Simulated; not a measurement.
# The 3-layer 1T-PtSe2 (AA) between two gates

How do the bands of the 3-layer 1T-PtSe2 (AA) follow a displacement field between two gates?

Calculated with an electronic-structure code; plane-wave DFT, PBE-D3(BJ), built-in PAW, in the first sound run; inputs show where later runs differ.

### 1. The structure

The cell holds 9 atoms: 6 Se and 3 Pt. Cell: a = 3.750 Å, b = 3.750 Å, c = 57.003 Å, α = 90.0°, β = 90.0°, γ = 120.0°. Regions: layer 1: 1T-PtSe2, 3 atoms (2 Se and 1 Pt); layer 2: 1T-PtSe2, 3 atoms (2 Se and 1 Pt); layer 3: 1T-PtSe2, 3 atoms (2 Se and 1 Pt). Vacuum lies along c.

### 2. Relaxation

The starting cell is a guess, so the in-plane lattice and the atoms are relaxed first, with the slab cut off from its images along the normal.

Contents of input.yaml:

```yaml
crystal:
  lattice:
    - [3.75, 0.0, 0.0]
    - [-1.875, 3.2475952642, 0.0]
    - [0.0, 0.0, 57.0031533873]
  atoms:
    - { symbol: Se, position: [0.6666666667, 0.3333333333, 0.3859435609] }
    - { symbol: Pt, position: [0.0, 0.0, 0.4058347218] }
    - { symbol: Se, position: [0.3333333333, 0.6666666667, 0.4257258827] }
    - { symbol: Se, position: [0.6666666667, 0.3333333333, 0.480108839] }
    - { symbol: Pt, position: [0.0, 0.0, 0.5] }
    - { symbol: Se, position: [0.3333333333, 0.6666666667, 0.519891161] }
    - { symbol: Se, position: [0.6666666667, 0.3333333333, 0.5742741173] }
    - { symbol: Pt, position: [0.0, 0.0, 0.5941652782] }
    - { symbol: Se, position: [0.3333333333, 0.6666666667, 0.6140564391] }
  periodic: [true, true, false]
kpoints:
  mp_grid: { grid: [12, 12, 1] }
hamiltonian:
  xc: pbe
  dispersion: d3bj
scf:
  occupations: { method: fermi_dirac, width: 0.05 }
  convergence: { dr2_threshold: 1.0e-09 }
relax:
  f_tol: 0.004
  max_steps: 90
  cell: {}
output:
  write_potential: true
  write_density: true
  volumetric_format: npy
```

Started as:

```
dft run input.yaml --threads 4 --pin off --max-ram 16384MiB --backend cpu --events-out ev --progress --plain --runs-dir out
```

Numbers of over 12 decimals in the logs are rounded to 6 here.

The program printed:

```text
Warning: relax.cell: scf.convergence.dr2_threshold = 1e-9 eV is looser than the 1.70085683183e-10 eV advised for a relaxation that steers and ends on the stress (1e-10 eV for each atom of the cell: 9, times the square of relax.cell.stress_2d_tol = 0.05 N/m over 23.0 Å (the atoms' height at the walk's start and 5 Å past either face), 2.174e-2 GPa, over a crystal's default 0.05). What an SCF threshold leaves in a stress goes as its square root, and in the free energy as the threshold itself, and one threshold admits the most on a small cell: [figures from the program's tests cut] Set scf.convergence.dr2_threshold to 1.70085683183e-10 eV or tighter. [rest of the remark cut]
Engine: dft, aarch64-unknown-linux-gnu
Pseudopotentials: kind: paw
Pseudopotential: Se, paw, valence charge 16, recommended cutoff 420 eV (normal), Se.paw
Pseudopotential: Pt, paw, valence charge 18, recommended cutoff 420 eV (normal), Pt.paw
Functional definition: PBE
  parameter kappa = 0.804
  parameter beta = 0.066725
  exchange = pbe_x(kappa = kappa, mu = beta*pi^2/3)
  correlation = pbe_c(beta = beta)
Crystal: 9 atoms, lattice volume = 694.212 Å³
Basis set: ecut = 420 eV, 13679 PW (Γ), exchange–correlation on 54×54×768 points (8 copies of the dense FFT grid, shifted against one another)
Bands: 90, of which v1, the nominal top of the filled ones, is band 75 counted from 1 (74 counted from 0)
Symmetry: 12 space group operations
Space group: P-3m1 (ITA 164), of the structure as read, at distance tolerance 8.9e-5 Å
k-points: 19 of 144
Non-local potential: Se, projectors of the file, l = 0: 2, l = 1: 2, l = 2: 3, l = 3: 1
Non-local potential: Pt, projectors of the file, l = 0: 3, l = 1: 2, l = 2: 2, l = 3: 1
PAW form: soft (Blöchl's): semilocal exchange-correlation on the pseudo side does not see the compensation charge
PAW one-centre angular grid: Se, 590 points (default); XC on 64 Gauss nodes
PAW one-centre angular grid: Pt, 590 points (default); XC on 64 Gauss nodes
Initial density: superposition of atomic densities (neutral atoms: chi_scale 0, normalization atom), corrected by the library's trained network
Initial wavefunctions: pseudopotential atomic-orbital guess
Functional: x = pbe(κ = 0.804, μ = 0.219515), c = pbe(β = 0.066725)
SCF iter   1: F=—  HF=-70389.505267 eV  |F-HF|=—  |Δ(HF+E_count)|=         —  Δρ=1.79e-3  dr2=4.56e-2  ethr=1.77e-3  ⟨swp⟩=12.5  Hψ=9291  notcnv=0  defer=29
preconditioner: auto → Resta (q_TF=auto, 2.113 Å⁻¹)  ε∞=2.3  [insulator: Δε(μ)=0.510 eV  Ē_g=10.101 eV  σ=0.050 eV  W_gap=0.99  n_scr=128 (ndim 8)  ℏωp=11.4 eV  f_vac=0.715  D(μ)=0.04/eV (n_scr^D=0)  ε∞_Penn≈2.3  vacuum switching on, ρ_ref=7.4e-3 e/Å³]
SCF iter   2: F=—  HF=-70389.479000 eV  |F-HF|=—  |Δ(HF+E_count)|=   2.63e-2  Δρ=1.07e-3  dr2=4.41e-2  ethr=3.04e-5  ⟨swp⟩=4.0  Hψ=4543  notcnv=0  defer=118
SCF iter   3: F=—  HF=-70389.476688 eV  |F-HF|=—  |Δ(HF+E_count)|=   2.31e-3  Δρ=6.87e-4  dr2=1.82e-2  ethr=2.94e-5  ⟨swp⟩=3.1  Hψ=2511  notcnv=0  defer=118
SCF iter   4: F=—  HF=-70389.475637 eV  |F-HF|=—  |Δ(HF+E_count)|=   1.05e-3  Δρ=3.43e-4  dr2=3.66e-3  ethr=1.21e-5  ⟨swp⟩=2.1  Hψ=2091  notcnv=0  defer=118
SCF iter   5: F=—  HF=-70389.475542 eV  |F-HF|=—  |Δ(HF+E_count)|=   9.51e-5  Δρ=9.84e-5  dr2=1.82e-4  ethr=2.44e-6  ⟨swp⟩=2.8  Hψ=2387  notcnv=0  defer=118
SCF iter   6: F=—  HF=-70389.475565 eV  |F-HF|=—  |Δ(HF+E_count)|=   2.32e-5  Δρ=2.88e-5  dr2=4.71e-6  ethr=1.22e-7  ⟨swp⟩=3.0  Hψ=2772  notcnv=0  defer=118
SCF iter   7: F=—  HF=-70389.475946 eV  |F-HF|=—  |Δ(HF+E_count)|=   3.81e-4  Δρ=1.15e-5  dr2=1.02e-6  ethr=3.14e-9  ⟨swp⟩=3.3  Hψ=3498  notcnv=0  defer=120
SCF iter   8: F=—  HF=-70389.475947 eV  |F-HF|=—  |Δ(HF+E_count)|=   6.85e-7  Δρ=3.69e-6  dr2=1.17e-7  ethr=6.79e-10  ⟨swp⟩=3.1  Hψ=2939  notcnv=0  defer=120
SCF iter   9: F=—  HF=-70389.475947 eV  |F-HF|=—  |Δ(HF+E_count)|=   8.18e-8  Δρ=2.83e-6  dr2=9.09e-8  ethr=7.79e-11  ⟨swp⟩=3.2  Hψ=3721  notcnv=0  defer=120
SCF iter  10: F=—  HF=-70389.475947 eV  |F-HF|=—  |Δ(HF+E_count)|=   6.81e-9  Δρ=7.98e-7  dr2=4.93e-9  ethr=6.06e-11  ⟨swp⟩=3.0  Hψ=3454  notcnv=0  defer=120
SCF iter  11: F=-70389.475947 eV  HF=-70389.475947 eV  |F-HF|=3.51e-9  |Δ(HF+E_count)|=   2.16e-8  Δρ=2.80e-7  dr2=4.13e-10  ethr=1.00e-12  ⟨swp⟩=12.5  Hψ=12426  notcnv=0
SCF 1 converged in 11 iterations: F = -70389.475947 eV  dr2 = 4.13e-10
  greatest PAW one-centre occupation: 1.000 electrons in one spin orbital (limit 2), on the Pt atom at site 4 (counted from 0), in its partial waves of l = 0
relax step   1: F+E_penalty+E_count = -70389.47594710 eV  Δ(F+E_penalty+E_count) = +0.000e0 eV  max|allowed force component| = 2.167e0 eV/Å  Δτ_max = 0.0000 Å  P = +16.262 N/m  Ω = 694.212 Å³  fix = [c, alpha, beta]  reactions: c +0.000 N/m  (11 SCF iters, accepted)
Crystal: 9 atoms, lattice volume = 698.627 Å³
Basis set: ecut = 420 eV, 13739 PW (Γ), exchange–correlation on 54×54×768 points (8 copies of the dense FFT grid, shifted against one another)
Initial density: handed on by an earlier stage of this run
Initial wavefunctions: those handed on with the density
iter 1 solved again at ethr=1.26e-4 eV; its pass at ethr=3.10e-3 eV (dr2=1.89e-1 eV) is discarded
SCF iter   1: F=—  HF=-70390.546679 eV  |F-HF|=—  |Δ(HF+E_count)|=         —  Δρ=6.66e-3  dr2=1.90e-1  ethr=1.26e-4  ⟨swp⟩=4.9  Hψ=9241  notcnv=0
preconditioner: auto → LDOS  [insulator: Δε(μ)=0.147 eV  Ē_g=9.492 eV  σ=0.050 eV  W_gap=0.63  n_scr=128 (ndim 8)  ℏωp=11.4 eV  f_vac=0.709  D(μ)=0.66/eV (n_scr^D=6)  ε∞_Penn≈2.4  β→1.0]
SCF iter   2: F=—  HF=-70390.614912 eV  |F-HF|=—  |Δ(HF+E_count)|=   6.82e-2  Δρ=5.30e-3  dr2=5.17e-1  ethr=1.26e-4  ⟨swp⟩=4.9  Hψ=4257  notcnv=0  defer=8  recentre
SCF iter   3: F=—  HF=-70390.527798 eV  |F-HF|=—  |Δ(HF+E_count)|=   8.71e-2  Δρ=2.67e-3  dr2=8.10e-2  ethr=1.26e-4  ⟨swp⟩=4.8  Hψ=4275  notcnv=0  defer=114
SCF iter   4: F=—  HF=-70390.519990 eV  |F-HF|=—  |Δ(HF+E_count)|=   7.81e-3  Δρ=6.50e-4  dr2=2.65e-2  ethr=5.40e-5  ⟨swp⟩=2.8  Hψ=2421  notcnv=0  defer=114
SCF iter   5: F=—  HF=-70390.518029 eV  |F-HF|=—  |Δ(HF+E_count)|=   1.96e-3  Δρ=2.90e-4  dr2=1.75e-3  ethr=1.77e-5  ⟨swp⟩=2.8  Hψ=2447  notcnv=0  defer=114
SCF iter   6: F=—  HF=-70390.517955 eV  |F-HF|=—  |Δ(HF+E_count)|=   7.42e-5  Δρ=1.22e-4  dr2=1.04e-4  ethr=1.17e-6  ⟨swp⟩=3.1  Hψ=2544  notcnv=0  defer=114
SCF iter   7: F=—  HF=-70390.517943 eV  |F-HF|=—  |Δ(HF+E_count)|=   1.20e-5  Δρ=5.27e-5  dr2=2.79e-5  ethr=6.90e-8  ⟨swp⟩=3.5  Hψ=2856  notcnv=0  defer=114
[...]
SCF iter  11: F=-70390.609297 eV  HF=-70390.609297 eV  |F-HF|=9.46e-10  |Δ(HF+E_count)|=   3.52e-9  Δρ=1.36e-7  dr2=1.35e-10  ethr=1.00e-12  ⟨swp⟩=11.3  Hψ=11742  notcnv=0
SCF 3 converged in 11 iterations: F = -70390.609297 eV  dr2 = 1.35e-10
relax step   3: F+E_penalty+E_count = -70390.60929745 eV  Δ(F+E_penalty+E_count) = -9.106e-2 eV  max|allowed force component| = 1.285e-1 eV/Å  Δτ_max = 0.1949 Å  P = -0.201 N/m  Ω = 685.010 Å³  energy of the carried Pulay correction = +5.510e-4 eV  fix = [c, alpha, beta]  reactions: c -0.000 N/m  (11 SCF iters, accepted)
[...]
relax step   4: F+E_penalty+E_count = -70390.63927402 eV  Δ(F+E_penalty+E_count) = -2.998e-2 eV  max|allowed force component| = 5.957e-2 eV/Å  Δτ_max = 0.1922 Å  P = +0.988 N/m  Ω = 686.755 Å³  energy of the carried Pulay correction = +4.459e-4 eV  fix = [c, alpha, beta]  reactions: c +0.000 N/m  (10 SCF iters, accepted)
[...]
relax step   5: F+E_penalty+E_count = -70390.64441761 eV  Δ(F+E_penalty+E_count) = -5.144e-3 eV  max|allowed force component| = 1.573e-2 eV/Å  Δτ_max = 0.1106 Å  P = +0.417 N/m  Ω = 692.741 Å³  energy of the carried Pulay correction = +8.756e-5 eV  fix = [c, alpha, beta]  reactions: c +0.000 N/m  (10 SCF iters, accepted)
[...]
relax step   6: F+E_penalty+E_count = -70390.64505625 eV  Δ(F+E_penalty+E_count) = -6.386e-4 eV  max|allowed force component| = 6.673e-3 eV/Å  Δτ_max = 0.0173 Å  P = +0.056 N/m  Ω = 693.456 Å³  energy of the carried Pulay correction = +4.500e-5 eV  fix = [c, alpha, beta]  reactions: c +0.000 N/m  (8 SCF iters, accepted)
[...]
relax step   7: F+E_penalty+E_count = -70390.64510564 eV  Δ(F+E_penalty+E_count) = -4.939e-5 eV  max|allowed force component| = 1.242e-3 eV/Å  Δτ_max = 0.0076 Å  P = -0.001 N/m  Ω = 693.364 Å³  energy of the carried Pulay correction = +5.043e-5 eV  fix = [c, alpha, beta]  reactions: c -0.000 N/m  (8 SCF iters, accepted)
Initial wavefunctions: pseudopotential atomic-orbital guess (no wavefunctions were taken with the density)
iter 1 solved again at ethr=5.14e-7 eV; its pass at ethr=3.10e-3 eV (dr2=7.71e-4 eV) is discarded
SCF iter   1: F=—  HF=-70390.644704 eV  |F-HF|=—  |Δ(HF+E_count)|=         —  Δρ=2.20e-6  dr2=2.20e-8  ethr=5.14e-7  ⟨swp⟩=6.2  Hψ=16275  notcnv=0
eigensolver tolerance schedule: the retry pair's looser diagonalisation over-reported the residual by 34985.69 of it (diagonalisation noise at an unbounded share of the residual, at the tolerance the schedule requests for it); recorded, not acted on — ethr = c·dr2/N_el stays at c = 1.0e-1
preconditioner: auto → LDOS  [insulator: Δε(μ)=0.248 eV  Ē_g=9.681 eV  σ=0.050 eV  W_gap=0.60  n_scr=128 (ndim 8)  ℏωp=11.5 eV  f_vac=0.726  D(μ)=1.57/eV (n_scr^D=10)  ε∞_Penn≈2.4  β→1.0]
SCF iter   2: F=—  HF=-70390.645060 eV  |F-HF|=—  |Δ(HF+E_count)|=   3.56e-4  Δρ=3.67e-6  dr2=1.06e-7  ethr=1.47e-11  ⟨swp⟩=6.5  Hψ=6536  notcnv=0
SCF iter   3: F=—  HF=-70390.645060 eV  |F-HF|=—  |Δ(HF+E_count)|=  1.46e-11  Δρ=1.13e-6  dr2=6.44e-9  ethr=1.47e-11  ⟨swp⟩=3.0  Hψ=3633  notcnv=0
SCF iter   4: F=—  HF=-70390.645060 eV  |F-HF|=—  |Δ(HF+E_count)|=   1.06e-9  Δρ=5.95e-7  dr2=2.84e-9  ethr=4.30e-12  ⟨swp⟩=2.4  Hψ=2745  notcnv=0
SCF iter   5: F=-70390.645060 eV  HF=-70390.645060 eV  |F-HF|=1.30e-9  |Δ(HF+E_count)|=  9.75e-10  Δρ=2.55e-7  dr2=8.96e-10  ethr=1.00e-12  ⟨swp⟩=16.3  Hψ=14511  notcnv=0
the search or the solves at the SCF's close seem to have found levels that the self-consistency loop had missed (the run counts 1). By its estimate they hold under 1e-12 electrons; where the run keeps them, the occupations were computed again with them
SCF 8 converged in 5 iterations: F = -70390.645060 eV  dr2 = 8.96e-10
relax step   8: F+E_penalty+E_count = -70390.64506001 eV  Δ(F+E_penalty+E_count) = +4.563e-5 eV  max|allowed force component| = 1.237e-3 eV/Å  Δτ_max = 0.0000 Å  P = -0.006 N/m  Ω = 693.364 Å³  fix = [c, alpha, beta]  reactions: c -0.000 N/m  stress off target by 6.26e-3 N/m on what of the cell is left free  SCF on the basis re-selected at this cell (its energy is not comparable with the rows above)  (5 SCF iters)
basis re-selected at this cell: Δ(F+E_penalty+E_count) = +4.563e-5 eV, ΔP = -0.005 N/m vs the last step (what re-selecting the basis moved, of the pressure what is left beyond the Pulay correction that the steps carried, after the strain that the cell walked since its last selection, with what the two solves' SCF thresholds leave and, on support functions, any second-order correction that the steps lacked; it is no m [...]
SCF converged after 5 iterations
Free energy (F): -70390.645060 eV
Harris-Foulkes:  -70390.645060 eV  (|F-HF|=1.30e-9)
Internal energy: -70390.630692 eV  (E = F + TS)
E sigma→0 (E₀):  -70390.637876 eV
Entropy (-TS):   -0.014368 eV (-1.596 meV/atom)
Fermi energy:    -4.684118 eV
--- Per-component energies (eV) ---
  E_band       = -5563.815701
  E_kinetic    = 2622.350418
  E_local      = -1602692.838517  (includes V_loc(G=0)·N_el)
  E_nonlocal   = -2971.089707
  E_hartree    = 799268.397976
  E_xc         = -1411.126886
  E_vxc        = -1498.485555  (∫ρ·V_xc dr)
  E_paw        = -39834.001473  (= ΣΔE_a)
  E_vpaw       = 439.473488  (= ΣTr[D̂ρ^β])
  E_aug_tail   = -0.002995  (compensation charges beyond the density's cutoff)
  E_ewald      = 774631.448636
  E_disp       = -3.768144  (pairwise vdW)
  E_smearing   = -0.014368  (= −TS)
  E_closure    = 0.000000  (closes the sum)
  Σ components = -70390.645060   (vs F -70390.645060, Δ=0.00e0)
--- Forces (eV/Å), atoms counted from 1 ---
  atom   1  Se     0.00000000     0.00000000     0.00055769
  atom   2  Pt    -0.00000000    -0.00000000    -0.00020820
  atom   3  Se    -0.00000000    -0.00000000    -0.00068642
  atom   4  Se     0.00000000     0.00000000     0.00123687
  atom   5  Pt     0.00000000     0.00000000     0.00000000
  atom   6  Se    -0.00000000    -0.00000000    -0.00123687
  atom   7  Se     0.00000000     0.00000000     0.00068642
  atom   8  Pt     0.00000000     0.00000000     0.00020820
  atom   9  Se    -0.00000000    -0.00000000    -0.00055769
  max |Σ_I F_I| component: 2.17e-19 eV/Å
--- 2D stress c σ (N/m, compression-positive) ---
       -0.006260       0.000000      -0.000000
       -0.000000      -0.006260      -0.000000
       -0.000000      -0.000000      -0.000000
  P = ½ c Tr σ = -0.0063 N/m
--- Band table (eV; the first three rows and the last of 19) ---
  k-point 0: bands = [... 71 lower, -5.7495, -5.7495, -5.7116, -4.6356, -3.3737, -3.3737, -2.8961, -2.8961, ... 11 higher]
  k-point 1: bands = [... 71 lower, -5.8810, -5.7345, -5.1627, -4.6610, -3.6139, -3.5091, -3.3569, -3.0267, ... 11 higher]
  k-point 2: bands = [... 71 lower, -6.0014, -5.7715, -5.4614, -4.9088, -3.9596, -3.9183, -3.7423, -3.3772, ... 11 higher]
  k-point 18: bands = [... 71 lower, -6.8373, -6.8373, -6.5180, -6.5180, -4.5557, -4.5557, -3.7673, -3.7673, ... 11 higher]
  the weakly bound empty levels are not read free of the cell's end (no_gap_told)
--- Relaxed structure (7 steps of the walk, 7 accepted, 1 SCFs on fresh bases) ---
  F+E_penalty+E_count = -70390.64506001 eV   max|allowed force component| = 1.237e-3 eV/Å   (the final SCF, on the basis selected at the relaxed cell)
  cell:  # Å, volume = 693.3645 Å³
    - [3.747711, 0.0, 0]
    - [-1.873855, 3.245613, 0]
    - [0, 0, 57.0031533873]
  atoms:
    - { symbol: Se, position: [0.666667, 0.333333, 0.391135] }
    - { symbol: Pt, position: [1.631440036080029e-17, 0, 0.414207] }
    - { symbol: Se, position: [0.333333, 0.666667, 0.436686] }
    - { symbol: Se, position: [0.666667, 0.333333, 0.477327] }
    - { symbol: Pt, position: [0, 0, 0.5] }
    - { symbol: Se, position: [0.333333, 0.666667, 0.522673] }
    - { symbol: Se, position: [0.666667, 0.333333, 0.563314] }
    - { symbol: Pt, position: [-1.6314400360800292e-17, 0, 0.585793] }
    - { symbol: Se, position: [0.333333, 0.666667, 0.608865] }
```

The job ended after 3 min (4 threads of Arm Neoverse V1, shared host; peak memory 2.2 GiB).

The steps of the relaxation:

| step | energy less that of the first step (eV) | largest force component (eV/Å) | volume (Å³) |
| --- | --- | --- | --- |
| 1 | 0.0000 | 2.1668 | 694.21 |
| 2 | -1.0423 | 0.2346 | 698.63 |
| 3 | -1.1334 | 0.1285 | 685.01 |
| 4 | -1.1633 | 0.0596 | 686.75 |
| 5 | -1.1685 | 0.0157 | 692.74 |
| 6 | -1.1691 | 0.0067 | 693.46 |
| 7 | -1.1692 | 0.0012 | 693.36 |
| 8* | -1.1691 | 0.0012 | 693.36 |

Relaxation steps marked * repeat the geometry before them on a plane-wave basis chosen anew for their cell, so energy and pressure can jump there.

The run keeps the 12 symmetry operations that it works with, so distortions that break them were not tested.

| cell as run | before | after | change |
| --- | --- | --- | --- |
| a (Å) | 3.750 | 3.748 | -0.1 % |
| b (Å) | 3.750 | 3.748 | -0.1 % |

The atoms that moved most (Å, along periodic axes as changes of fractional coordinates times the final cell, across vacuum about the mean position):

| atom | dx | dy | dz | length |
| --- | --- | --- | --- | --- |
| Se3 | 0.000 | 0.000 | 0.625 | 0.625 |
| Se7 | 0.000 | 0.000 | -0.625 | 0.625 |
| Pt2 | 0.000 | 0.000 | 0.477 | 0.477 |
| Pt8 | 0.000 | 0.000 | -0.477 | 0.477 |
| Se1 | 0.000 | 0.000 | 0.296 | 0.296 |
| Se9 | 0.000 | 0.000 | -0.296 | 0.296 |
| Se6 | 0.000 | 0.000 | 0.159 | 0.159 |
| Se4 | 0.000 | 0.000 | -0.159 | 0.159 |

The relaxed structure:

```cif
data_structure
_symmetry_space_group_name_H-M 'P 1'
_symmetry_Int_Tables_number 1
_cell_length_a 3.7477
_cell_length_b 3.7477
_cell_length_c 57.0032
_cell_angle_alpha 90.000
_cell_angle_beta 90.000
_cell_angle_gamma 120.000
_cell_volume 693.36
loop_
_atom_site_label
_atom_site_type_symbol
_atom_site_fract_x
_atom_site_fract_y
_atom_site_fract_z
_atom_site_occupancy
Se1 Se 0.66667 0.33333 0.39113 1
Pt2 Pt 0.00000 0.00000 0.41421 1
Se3 Se 0.33333 0.66667 0.43669 1
Se4 Se 0.66667 0.33333 0.47733 1
Pt5 Pt 0.00000 0.00000 0.50000 1
Se6 Se 0.33333 0.66667 0.52267 1
Se7 Se 0.66667 0.33333 0.56331 1
Pt8 Pt 0.00000 0.00000 0.58579 1
Se9 Se 0.33333 0.66667 0.60887 1
```

This step gave:

| Quantity | Value |
| --- | --- |
| energy at zero smearing | -70390.6379 eV |

The lattice constant a goes from 3.750 to 3.748 Å.

(Part 1 of 3 ends here.)

[Logs are printed without paths, hosts, clocks, repeated set-up lines and the standing remarks that a program may print on its own settings, such as how far it seeks lower states.]

[Hosts, paths, dates, database ids (printed as entryN), source tags and the programs' standing remarks are cut or masked in the printed files.]

[Maps of the electrostatic potential energy from the program leave out the sawtooth potential of an applied field or a dipole correction, so their vacuum need not be flat; planar profiles and work functions include it.]
